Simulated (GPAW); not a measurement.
Planning a run of GPAW 26.7.0 on LiH (honeycomb monolayer). The input:

```python
import json
import numpy as np
from gpaw.mpi import world
from gpaw.response.g0w0 import G0W0

gw = G0W0('full.gpw',
    filename='gw',
    kpts=[0, 12],
    bands=(0, 3),
    ecut=30,
    nbands=34,
    truncation='2D',
    integrate_gamma='sphere',
    q0_correction=True,
    frequencies={'type': 'nonlinear', 'domega0': 0.15, 'omega2': 15.0},
    eta=0.1,
    nblocksmax=True)
gw.calculate()
res = {mode: {k: v for k, v in r.items() if k != 'sigma_eskwn'}
       for mode, r in gw.all_results.items()}

if world.rank == 0:
    with open('result.json', 'w') as f:
        json.dump(res, f, default=lambda x: x.tolist())
```

```sh
mpirun -n 4 gpaw python run.py
```

The stored states that it reads are on a 15×15×1 mesh. The cell holds 2 atoms: 1 Li and 1 H. Its edges and angles: a = 3.058 Å, b = 3.058 Å, c = 11.400 Å, α = 90.0°, β = 90.0°, γ = 120.0°. Vacuum lies along c.

Estimate wall time and host memory on 4 MPI ranks of Arm Neoverse V1, shared host.

It took 84 s; on shared hardware allow 42 s to 2.8 min. Peak host memory was 1.0 GiB.

The screening grows as filled bands × empty bands × pairs of k points, times the square of the screening basis for the matrix.

[Paths, hosts, dates, memory and timing lines, banners, echoed tables and standing remarks are left out of the program output.]

[Logs are printed without paths, hosts, clocks, repeated set-up lines and the standing remarks that a program may print on its own settings, such as how far it seeks lower states.]

[Runs of the session that timed out or met a known fault of the program may be left out.]

[Hosts, paths, dates, database ids (printed as entryN), source tags and the programs' standing remarks are cut or masked in the printed files.]
